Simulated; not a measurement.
The compound is KMnF3 (cubic perovskite) (Pm-3m).

The structure was built from a prototype and need not be the compound's stable phase.

Symmetry: Pm-3m, No. 221, cubic system. The conventional cell has a = 3.869 Å, b = 3.869 Å, c = 3.869 Å, α = 90.00°, β = 90.00°, γ = 90.00°. K has 12 F at 2.74 Å nearest. Nearest to Mn lie 6 F at 1.93 Å. Nearest to F lie 2 Mn at 1.93 Å and 4 K at 2.74 Å. Farther neighbours and most contacts between anions are not listed.

```cif
data_structure
_symmetry_space_group_name_H-M 'P 1'
_symmetry_Int_Tables_number 1
_cell_length_a 3.8687
_cell_length_b 3.8687
_cell_length_c 3.8687
_cell_angle_alpha 90.000
_cell_angle_beta 90.000
_cell_angle_gamma 90.000
_cell_volume 57.90
loop_
_atom_site_label
_atom_site_type_symbol
_atom_site_fract_x
_atom_site_fract_y
_atom_site_fract_z
_atom_site_occupancy
K1 K 0.00000 0.00000 0.00000 1
Mn2 Mn 0.50000 0.50000 0.50000 1
F3 F 0.50000 0.50000 0.00000 1
F4 F 0.50000 0.00000 0.50000 1
F5 F 0.00000 0.50000 0.50000 1
```

The structure was relaxed with LDA. The structure type comes from a generator and need not be one that this composition takes. The structure was generated from a model, not taken from a measurement. The runs that relaxed it are not among those shown. The program's search for lower electronic states was switched off, so nothing shows that the state found is the lowest. PAW set soft_2, made with PBE.

A constrained-RPA run (non-magnetic LDA; Mn d, bands v3 to c2, 4×4×4 mesh, medium accuracy) builds 5 functions on bands 3.5 eV wide, with 5.0 electrons in the window. The bare on-site interaction is 20.5 eV and the bare J 0.69 eV.

Question: What U and J survive the screening?

On the Mn d shell, U = 7.01 eV (34 % of the bare value), U′ = 5.88 eV, J = 0.57 eV.

The parent state is non-magnetic and the interaction static (zero frequency); U depends on the window and the orbitals, so it belongs to this model alone.

Run time: 51 s on 4 threads of Arm Neoverse V2, shared host (SCF and constrained RPA, LDA, KMnF3, 5 atoms, k-mesh 8×8×8, cutoff 420 eV, screening k-mesh 4×4×4).

[Paths, hosts, dates, memory and timing lines, banners, echoed tables and standing remarks are left out of the program output.]

[Logs are printed without paths, hosts, clocks, repeated set-up lines and the standing remarks that a program may print on its own settings, such as how far it seeks lower states.]

[Runs of the session that timed out or met a known fault of the program may be left out.]

[Hosts, paths, dates, database ids (printed as entryN), source tags and the programs' standing remarks are cut or masked in the printed files.]
